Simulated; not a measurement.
# Simulated STM of F-SnSn-F chair, 2 layers, AB, part 2 of 4

Aim: Tersoff-Hamann images and vacuum spectra of F-SnSn-F chair, 2 layers, AB.

Plane-wave DFT, PBE-D3(BJ), built-in PAW (the session's first sound run).

So far. Step 2 (Relaxing the slab): The lattice constant a goes from 4.587 to 4.983 Å.

## 3. Band densities for the images

This step: plane-wave DFT, PBE-D3(BJ), built-in PAW; Tersoff-Hamann images.

In the Tersoff-Hamann model the current follows the density of the states between the Fermi level and the bias, at the tip's place. That density is a faint tail, so the mesh is dense, empty bands are added and converged tightly, and narrow windows give the spectrum.

The cell differs from the one that the last finished run ended in (c 55.793 → 25.282 Å).

input.yaml reads:

```yaml
crystal:
  lattice:
    - [4.9827405841, 0.0, 0.0]
    - [-2.4913702921, 4.3151799263, 0.0]
    - [0.0, 0.0, 25.2824361002]
  atoms:
    - { symbol: F, position: [0.6666666667, 0.3333333333, 0.3362017792] }
    - { symbol: Sn, position: [0.6666666667, 0.3333333333, 0.4139059306] }
    - { symbol: Sn, position: [0.3333333333, 0.6666666667, 0.4336818183] }
    - { symbol: F, position: [0.3333333333, 0.6666666667, 0.5144633056] }
    - { symbol: F, position: [0.0, 0.0, 0.4855366944] }
    - { symbol: Sn, position: [0.0, 0.0, 0.5663181817] }
    - { symbol: Sn, position: [0.6666666667, 0.3333333333, 0.5860940694] }
    - { symbol: F, position: [0.6666666667, 0.3333333333, 0.6637982208] }
kpoints:
  mp_grid: { grid: [18, 18, 1] }
hamiltonian:
  xc: pbe
  dispersion: d3bj
scf:
  occupations: { method: fermi_dirac, width: 0.05 }
  convergence: { dr2_threshold: 1.0e-09 }
  n_extra_bands: 15
efield:
  axis: 3
  dipole_correction: true
  ramp_position: 0.97
  ramp_width: 0.06
output:
  band_densities:
    - { e_range: [-0.8, 0] }
    - { e_range: [-2.0, 0] }
    - { e_range: [-3.0, 0] }
    - { e_range: [0, 0.8] }
    - { e_range: [0, 2.0] }
    - { e_range: [0, 3.0] }
    - { e_range: [-3.0, -2.8] }
    - { e_range: [-2.8, -2.6] }
    - { e_range: [-2.6, -2.4] }
    - { e_range: [-2.4, -2.2] }
    - { e_range: [-2.2, -2.0] }
    - { e_range: [-2.0, -1.8] }
    - { e_range: [-1.8, -1.6] }
    - { e_range: [-1.6, -1.4] }
    - { e_range: [-1.4, -1.2] }
    - { e_range: [-1.2, -1.0] }
    - { e_range: [-1.0, -0.8] }
    - { e_range: [-0.8, -0.6] }
    - { e_range: [-0.6, -0.4] }
    - { e_range: [-0.4, -0.2] }
    - { e_range: [-0.2, 0.0] }
    - { e_range: [0.0, 0.2] }
    - { e_range: [0.2, 0.4] }
    - { e_range: [0.4, 0.6] }
    - { e_range: [0.6, 0.8] }
    - { e_range: [0.8, 1.0] }
    - { e_range: [1.0, 1.2] }
    - { e_range: [1.2, 1.4] }
    - { e_range: [1.4, 1.6] }
    - { e_range: [1.6, 1.8] }
    - { e_range: [1.8, 2.0] }
    - { e_range: [2.0, 2.2] }
    - { e_range: [2.2, 2.4] }
    - { e_range: [2.4, 2.6] }
    - { e_range: [2.6, 2.8] }
    - { e_range: [2.8, 3.0] }
  band_residual_tolerance: 0.0001
  dos: { projected: true, e_range: [-5, 4] }
  write_potential: true
  write_density: true
  volumetric_format: npy
basis:
  ecutwfc: "600 eV"
```

Command:

```bash
$ dft run input.yaml --threads 4 --pin off --max-ram 12288MiB --backend cpu --events-out ev --progress --plain --runs-dir out
```

Numbers of over 12 decimals in the logs are rounded to 6 here.

The program printed:

```text
[...]
Crystal: 8 atoms, lattice volume = 543.608 Å³
Basis set: ecut = 600 eV, 18041 PW (Γ)
Bands: 57, of which v1, the nominal top of the filled ones, is band 42 counted from 1 (41 counted from 0)
Symmetry: 6 space group operations
k-points: 37 of 324 (time reversal used)
[...]
SCF iter   1: F=—  HF=-27331.619633 eV  |F-HF|=—  |Δ(HF+E_count)|=         —  Δρ=2.71e-3  dr2=9.59e-2  ethr=1.77e-3  p=0.000 e·Å  D=7.07e-14 V/Å  ΔV_dip=-0.00 eV  dr2_dipole=1.47e-9  V_vac-E_F(+/−)=7.13/7.13 eV  ⟨swp⟩=9.3  Hψ=11068  notcnv=0  defer=97
efield: sawtooth ramp at fractional position 0.9700 (set: `efield.ramp_position`, or a place that a band, a saddle search or an elastic batch's reference lends), width 0.0600; the density the first Hamiltonian is built on has a dipole p = 0.000 e·Å; the dipole correction subtracts the counter field D = 7.07e-14 V/Å, which shifts the + side's vacuum level by -0.00 eV against the − side's; the planar-averaged density in the ramp window peaks in size at 2.4e-6 e/Å³
[...]
SCF iter   2: F=—  HF=-27331.668571 eV  |F-HF|=—  |Δ(HF+E_count)|=   4.89e-2  Δρ=4.94e-3  dr2=3.08e-1  ethr=1.14e-4  p=-0.000 e·Å  D=-5.50e-5 V/Å  ΔV_dip=0.00 eV  dr2_dipole=1.51e-7  V_vac-E_F(+/−)=6.55/6.55 eV  ⟨swp⟩=3.9  Hψ=4633  notcnv=0  defer=294
[...]
SCF iter  10: F=-27331.604858 eV  HF=-27331.604858 eV  |F-HF|=2.91e-10  |Δ(HF+E_count)|=   7.74e-9  Δρ=1.15e-7  dr2=3.71e-11  ethr=1.19e-12  p=0.000 e·Å  D=1.36e-8 V/Å  ΔV_dip=-0.00 eV  dr2_dipole=7.35e-14  V_vac-E_F(+/−)=6.88/6.88 eV  ⟨swp⟩=20.7  Hψ=10929  notcnv=0
SCF 1 converged in 10 iterations: F = -27331.604858 eV  dr2 = 3.71e-11
[...]
SCF converged after 10 iterations
Free energy (F): -27331.604858 eV
[...]
Internal energy: -27331.600214 eV  (E = F + TS)
E sigma→0 (E₀):  -27331.602536 eV
Entropy (-TS):   -0.004644 eV (-0.580 meV/atom)
Fermi energy:    -2.570425 eV
Dipole field:    D = -0.000000 V/Å  (p = -0.000001 e·Å, saw-weighted, corrected)
Work function:   Φ+ = 6.8819 eV   Φ− = 6.8819 eV
Levels:          The Fermi level and band energies are counted from a zero that moves with the ramp; work functions are not
[...]
--- Band table (eV; the first three rows and the last of 37) ---
  k-point 0: bands = [... 38 lower, -3.7285, -3.3081, -2.7645, -2.7645, -2.5931, -2.5931, -1.3421, -0.1572, ... 11 higher]
  k-point 1: bands = [... 38 lower, -3.9515, -3.6189, -2.7994, -2.6146, -2.5362, -2.2724, -1.2991, -0.1458, ... 11 higher]
  k-point 2: bands = [... 38 lower, -4.3463, -4.1018, -2.8930, -2.6745, -2.1291, -1.7885, -1.1625, -0.1074, ... 11 higher]
  k-point 36: bands = [... 38 lower, -5.7189, -5.7189, -3.9671, -3.9671, 0.3375, 0.9195, 0.9195, 1.5749, ... 11 higher]
--- Band densities, each state counted as filled ---
  window                                       electrons  max residual (eV)  cut levels
  e_range: [-0.8, 0]                            1.864198             4.7e-6           0
  e_range: [-2, 0]                              4.358025             4.7e-6           0
  e_range: [-3, 0]                              6.395062             4.7e-6           0
  e_range: [0, 0.8]                             0.296296             3.9e-5           0
  e_range: [0, 2]                               2.858025             3.9e-5           0
  e_range: [0, 3]                               6.117284             3.9e-5           0
  e_range: [-3, -2.8]                           0.962963             3.8e-6           0
  e_range: [-2.8, -2.6]                         0.444444             3.7e-6           0
  e_range: [-2.6, -2.4]                         0.259259             3.7e-6           0
  e_range: [-2.4, -2.2]                         0.222222             1.4e-6           0
  e_range: [-2.2, -2]                           0.148148             1.3e-6           0
  e_range: [-2, -1.8]                           0.111111             3.4e-6           0
  e_range: [-1.8, -1.6]                         0.074074             1.5e-6           0
  e_range: [-1.6, -1.4]                         0.074074             1.1e-6           0
  e_range: [-1.4, -1.2]                         0.728395             1.3e-6           0
  e_range: [-1.2, -1]                           0.672840             4.0e-6           0
  e_range: [-1, -0.8]                           0.833333             4.0e-6           0
  e_range: [-0.8, -0.6]                         0.635802             4.0e-6           0
  e_range: [-0.6, -0.4]                         0.648148             4.0e-6           0
  e_range: [-0.4, -0.2]                         0.407407             3.9e-6           0
  e_range: [-0.2, 0]                            0.172840             4.7e-6           0
  e_range: [0, 0.2]                             0.037037             4.9e-6           0
  e_range: [0.2, 0.4]                           0.074074             3.8e-5           0
  e_range: [0.4, 0.6]                           0.037037             3.9e-5           0
  e_range: [0.6, 0.8]                           0.148148             2.9e-5           0
  e_range: [0.8, 1]                             0.037037             2.9e-5           0
  e_range: [1, 1.2]                             0.259259             3.4e-5           0
  e_range: [1.2, 1.4]                           0.395062             2.5e-5           0
  e_range: [1.4, 1.6]                           0.703704             3.2e-5           0
  e_range: [1.6, 1.8]                           0.574074             2.4e-5           0
  e_range: [1.8, 2]                             0.592593             2.0e-5           0
  e_range: [2, 2.2]                             0.703704             1.5e-5           0
  e_range: [2.2, 2.4]                           0.592593             2.9e-5           0
  e_range: [2.4, 2.6]                           0.709877             3.3e-5           0
  e_range: [2.6, 2.8]                           0.722222             3.5e-5           0
  e_range: [2.8, 3]                             0.530864             3.5e-5           0
```

It took 82 s on 4 threads of Arm Neoverse V1, shared host; peak memory 2.7 GiB; 5.3 min of CPU time.

Numbers from this step:

```yaml
energy_at_zero_smearing: -27331.6025 eV
work_function_upper_face: 6.882 eV
dipole_along_the_normal: -6.24e-7 e·Å
decay_constant_at_minus_0p8_v: 1.694 Å⁻¹
decay_constant_at_minus_2_v: 1.609 Å⁻¹
decay_constant_at_minus_3_v: 1.653 Å⁻¹
decay_constant_at_plus_0p8_v: 1.294 Å⁻¹
decay_constant_at_plus_2_v: 1.228 Å⁻¹
decay_constant_at_plus_3_v: 1.152 Å⁻¹
```

Tip height over the top atom over a1 and a2. Constant current at the density 2.659e-08 e/Å^3, sample bias +0.8 V.

Ten even steps from '_' (3.42 Å) to '@' (3.60 Å):
```
----------------------------------------
------::::::::::::::::::::::::::--------
----::::::::............::::::::--------
----::::......______......::::------==--
----::::..____________..::::----========
==--::....__________....::--====++++++==
==--::..____________..::--==++++****++++
==--::..__________..::--==++****##****++
==--::..________..::--==****########****
++--::....__....::--++**##%%%%%%%%%%##**
==--::........::--==**##%%%%@@@@%%%%##**
==--::::..::::--==**##%%@@@@@@@@@@%%##**
==--::::::::--==++**%%%%@@@@@@@@%%%%**++
==--::::::--==++**##%%@@@@@@@@@@%%##**++
----::::----==++**##%%@@@@@@@@%%##**++==
----------==++**####%%%%@@%%%%####**++==
----------==++****##%%%%%%%%##****++==--
--------====++++****######****++++====--
----------====++++********++++====------
------------========++========----------
```
Columns: a1 from 0 to 0.95; rows upwards: a2 from 0 to 0.95.

Tip height over the top atom over a1 and a2. Constant current at the density 1.135e-06 e/Å^3, sample bias +2 V.

Ten even steps from '0' (3.33 Å) to '9' (3.69 Å):
```
22222333344333322222
22222222222222222222
22222111111112222222
32221110001112223333
33211000000112334444
43211000001123445554
43210000001234556655
53210000012355667665
54210000124567777776
54211011245678888876
53211112356789999876
53211123567899999876
43222234578999999875
43222345678999998765
32222345678999987654
32223456778999877654
22223456678888766543
22223455677777655432
22223445566665544322
22223344555554433222
```
Columns: a1 from 0 to 0.95; rows upwards: a2 from 0 to 0.95.

Tip height over the top atom over a1 and a2. Constant current at the density 5.774e-06 e/Å^3, sample bias +3 V.

Ten even steps from '_' (3.31 Å) to '@' (3.71 Å):
```
....::::::------========------::::::....
::::::::::::::::::::::::::::::::::::::::
::::::::....................::::::::::::
::::::..........__..........::::::------
----::....____________....::------====--
==--::....__________....::--======++====
==--::....________....::--==++++****++++
++==::..__________..::==++++****##****++
++==::....____....::==++**############**
++==::....__....::==++**##%%%%%%%%%%##**
++==::........::==++**##%%@@@@@@@@%%##**
++--::......::--++**##%%@@@@@@@@@@%%##**
==--::....::--==++##%%@@@@@@@@@@@@%%##++
==--::::::--==++**##%%@@@@@@@@@@%%##**++
--::::::::--==++**##%%@@@@@@@@%%##**++==
::::::::::--==**####%%@@@@@@%%####**==--
::::::::--==++****##%%%%%%%%##****++==--
::..::::--====++**##########**++====--::
....::::----==++++********++++==----::::
....::::::--====++++++++++====--::::::..
```
Columns: a1 from 0 to 0.95; rows upwards: a2 from 0 to 0.95.

Tip height over the top atom over a1 and a2. Constant current at the density 1.880e-07 e/Å^3, sample bias -3 V.

Values in Å, 12 rows by 16 columns, each cell a mean:
```
3.21 3.24 3.27 3.32 3.37 3.41 3.44 3.45 3.45 3.43 3.40 3.36 3.31 3.27 3.23 3.21
3.29 3.29 3.30 3.30 3.32 3.33 3.34 3.34 3.33 3.33 3.32 3.31 3.30 3.29 3.29 3.29
3.38 3.35 3.32 3.29 3.26 3.25 3.24 3.25 3.27 3.29 3.32 3.35 3.38 3.39 3.40 3.39
3.46 3.41 3.35 3.28 3.22 3.19 3.20 3.24 3.31 3.37 3.43 3.48 3.51 3.52 3.52 3.50
3.51 3.44 3.36 3.28 3.22 3.21 3.25 3.33 3.42 3.49 3.55 3.59 3.61 3.61 3.60 3.57
3.53 3.45 3.36 3.29 3.25 3.28 3.35 3.44 3.53 3.60 3.64 3.67 3.68 3.68 3.65 3.60
3.52 3.43 3.35 3.29 3.31 3.37 3.46 3.55 3.63 3.68 3.71 3.73 3.73 3.70 3.66 3.61
3.48 3.39 3.32 3.31 3.36 3.45 3.53 3.61 3.68 3.72 3.74 3.75 3.73 3.70 3.64 3.57
3.41 3.33 3.30 3.32 3.41 3.50 3.58 3.65 3.70 3.73 3.74 3.74 3.70 3.66 3.59 3.51
3.31 3.27 3.28 3.34 3.44 3.52 3.59 3.65 3.69 3.70 3.70 3.68 3.63 3.57 3.50 3.41
3.23 3.22 3.27 3.34 3.44 3.51 3.57 3.62 3.64 3.65 3.63 3.60 3.54 3.47 3.38 3.30
3.19 3.21 3.26 3.34 3.42 3.48 3.53 3.56 3.57 3.56 3.53 3.49 3.42 3.35 3.28 3.22
```
Columns: a1 from 0 to 0.95; rows upwards: a2 from 0 to 0.95.

Density over a1 and a2. Constant height 3.5 Å over the top atom, sample bias -2 V.

Ten even steps from '_' (0.74 × 1e-8 e/Å³) to '@' (6.95 × 1e-8 e/Å³):
```
______..::::--==++++++++==--::::..______
____....::::----======----::::....______
........::::::::----::::::::............
::::::::::::::::::::::::::::::::::::::::
--::::::::::........::::::::::----------
==----::::..........::::----============
++==--::::........::::--==++++********++
++++==--::......::--==++++**##########**
**++==--::....::--==++**##%%%%%%%%%%%%##
**++==::::::::::==++**##%%@@@@@@@@@@%%##
**++--::::::::--++**##%%@@@@@@@@@@@@%%##
++==--::::::--==++##%%@@@@@@@@@@@@@@%%##
++--::::::::--++**%%@@@@@@@@@@@@@@@@%%**
==::::..::::==++##%%@@@@@@@@@@@@@@%%##++
--::....::--==**##%%@@@@@@@@@@@@%%##**==
::......::--==**##%%@@@@@@@@@@%%##**==--
..____..::--==**##%%@@@@@@@@%%##**==--::
______..::--==**##%%%%%%%%%%##**==--::..
______..::--==++**########**++==--::..__
______..::--==++++******++++==--::..____
```
Columns: a1 from 0 to 0.95; rows upwards: a2 from 0 to 0.95.

Local density of states 4 A over the top atom against energy, zero at the Fermi level; values in e/(Å³ eV):

| energy (eV) | mean over the cell | over F (atom 8) | over Sn (atom 7) |
| --- | --- | --- | --- |
| -2.90 | 6.4e-8 | 1.4e-7 | 1.4e-7 |
| -2.70 | 3.4e-8 | 7.7e-8 | 7.7e-8 |
| -2.30 | 1.6e-8 | 3.8e-8 | 3.8e-8 |
| -2.10 | 8.7e-9 | 2.1e-8 | 2.1e-8 |
| -1.70 | 2.8e-9 | 7.2e-9 | 7.2e-9 |
| -1.50 | 5.3e-9 | 1.3e-8 | 1.3e-8 |
| -1.30 | 4.6e-9 | 3.9e-9 | 3.9e-9 |
| -0.90 | 3.1e-9 | 2.5e-9 | 2.5e-9 |
| -0.70 | 2.8e-9 | 3.7e-9 | 3.7e-9 |
| -0.50 | 1.8e-9 | 1.6e-9 | 1.6e-9 |
| -0.10 | 2.3e-10 | 3.4e-11 | 3.4e-11 |
| 0.10 | 8.0e-10 | 6.0e-10 | 6.0e-10 |
| 0.50 | 4.9e-9 | 5.1e-9 | 5.1e-9 |
| 0.70 | 2.7e-8 | 3.3e-8 | 3.3e-8 |
| 0.90 | 1.4e-8 | 1.7e-8 | 1.7e-8 |
| 1.30 | 3.9e-7 | 5.5e-7 | 5.5e-7 |
| 1.50 | 4.9e-7 | 7.4e-7 | 7.4e-7 |
| 1.70 | 2.9e-7 | 4.7e-7 | 4.7e-7 |
| 2.10 | 6.3e-7 | 1.1e-6 | 1.1e-6 |
| 2.30 | 5.7e-7 | 1.1e-6 | 1.1e-6 |
| 2.70 | 1.9e-6 | 3.0e-6 | 3.0e-6 |
| 2.90 | 1.6e-6 | 2.6e-6 | 2.6e-6 |

States from -2 to 0 eV. Planar mean of the window's density against height over the top atom:

| height over the top atom (Å) | planar mean of the window's density (e/Å³) |
| --- | --- |
| 1.50 | 4.1e-5 |
| 1.75 | 1.6e-5 |
| 2.00 | 6.3e-6 |
| 2.25 | 2.6e-6 |
| 2.50 | 1.1e-6 |
| 2.75 | 4.5e-7 |
| 3.00 | 1.9e-7 |
| 3.25 | 8.2e-8 |
| 3.50 | 3.6e-8 |
| 3.75 | 1.6e-8 |
| 4.00 | 7.0e-9 |
| 4.25 | 3.2e-9 |
| 4.50 | 1.4e-9 |
| 4.75 | 6.6e-10 |
| 5.00 | 3.0e-10 |
| 5.25 | 1.4e-10 |
| 5.50 | 6.5e-11 |
| 5.75 | 3.0e-11 |
| 6.00 | 1.4e-11 |
| 6.25 | 6.6e-12 |
| 6.50 | 3.1e-12 |
| 6.75 | 1.5e-12 |

Projected DOS per atom over height of the atomic layer and energy from the Fermi level. Layers: F Sn Sn F F Sn Sn F from below.

Ten even steps from '0' (0.0 states/eV) to '9' (6.1 states/eV), each cell a mean:
```
00000000
00100100
00000000
01100110
00000000
01100110
00000000
00000000
00000000
00000000
00000000
01100110
01100110
00000000
00000000
00000000
10000001
50000005
91000019
10188101
00000000
00044000
```
Columns: height of the atomic layer (Å) from 8.5 to 16.8 (not evenly spaced); rows upwards: energy from the Fermi level (eV) from -4.97 to 3.92.

Band density in the ca plane at fractional y = 0.333, with atoms of F and Sn within 0.2 Å of it.

Ten steps, logarithmic in the rise over the least value, from '0' (0.00 Å⁻³) to '9' (0.10 Å⁻³), each cell a mean:
```
00000000000000000000013577765321245777653000
00000000000000000123203677765321245777752123
00000000000000000147622456554211134556541476
00000000000000000159930167532100012367410598
00000000000000000159930167522100012367400598
00000000000000000157732456554211134556531487
00000000000000000123303577765321245677652133
00000000000000000001013577765321245777652001
00000000000000000000013567765311245677642100
00000000000000000000012456654210135666532100
00000000000000000000012456654210134565432100
00000000000000000000012456654210135666532100
00000000000000000000013566765311235676542100
```
Columns run along c (16.0 Å, from fractional 0.06 to 0.69 of the cell), rows up along a (5.0 Å). Atoms in or near the plane, at fractional coordinates: F at (0.34, 0.67), Sn at (0.41, 0.67), Sn at (0.59, 0.67), F at (0.66, 0.67).

Band density in the ca plane at fractional y = 0.333, with atoms of F and Sn within 0.2 Å of it.

Ten steps, logarithmic in the rise over the least value, from '0' (0.00 Å⁻³) to '9' (0.30 Å⁻³), each cell a mean:
```
00000000000000000000003566664311235666642000
00000000000000000023202566664311235676641123
00000000000000000147631455554211134555531476
00000000000000000159940156443211124456311698
00000000000000000159940156443211124456401698
00000000000000000157731355554211134555431477
00000000000000000123312566664311235666641133
00000000000000000000003567664311235676642000
00000000000000000000012456654210135666542000
00000000000000000000012455654210134565432000
00000000000000000000012345554210124555432000
00000000000000000000012355554210134565432000
00000000000000000000012456654210135666532000
```
Columns run along c (16.0 Å, from fractional 0.06 to 0.69 of the cell), rows up along a (5.0 Å). Atoms in or near the plane, at fractional coordinates: F at (0.34, 0.67), Sn at (0.41, 0.67), Sn at (0.59, 0.67), F at (0.66, 0.67).

Band density in the ca plane at fractional y = 0.333, with atoms of F and Sn within 0.2 Å of it.

Ten steps, logarithmic in the rise over the least value, from '0' (0.00 × 1e-1 Å⁻³) to '9' (8.66 × 1e-1 Å⁻³), each cell a mean:
```
00000000000000000000001345543100123455421000
00000000000000000023211345543210124555421122
00000000000000000246631234444211134444322476
00000000000000000369951133344211134434313799
00000000000000000369961133344211134434303799
00000000000000000257741234444211134444312577
00000000000000000123311345543210124555421233
00000000000000000001001345543200123455421001
00000000000000000000001244442100023444321000
00000000000000000000001234432100013344321000
00000000000000000000001233432100012343321000
00000000000000000000001234432100013343321000
00000000000000000000001234432100023444321000
```
Columns run along c (16.0 Å, from fractional 0.06 to 0.69 of the cell), rows up along a (5.0 Å). Atoms in or near the plane, at fractional coordinates: F at (0.34, 0.67), Sn at (0.41, 0.67), Sn at (0.59, 0.67), F at (0.66, 0.67).

By hand: a state at energy E under a flat barrier decays with κ = 0.512 √(barrier in eV) Å⁻¹. For the window at +0.8 V the mean barrier is 6.88 − (+0.40) = 6.48 eV, so κ = 1.30 Å⁻¹ for states at the zone centre; the fit gives 1.29 Å⁻¹. The two agree.

Over the biases and setpoints the corrugation runs from 0.18 to 1.0 Å.

(Part 2 of 4 ends here.)

[Logs are printed without paths, hosts, clocks, repeated set-up lines and the standing remarks that a program may print on its own settings, such as how far it seeks lower states.]

[Hosts, paths, dates, database ids (printed as entryN), source tags and the programs' standing remarks are cut or masked in the printed files.]
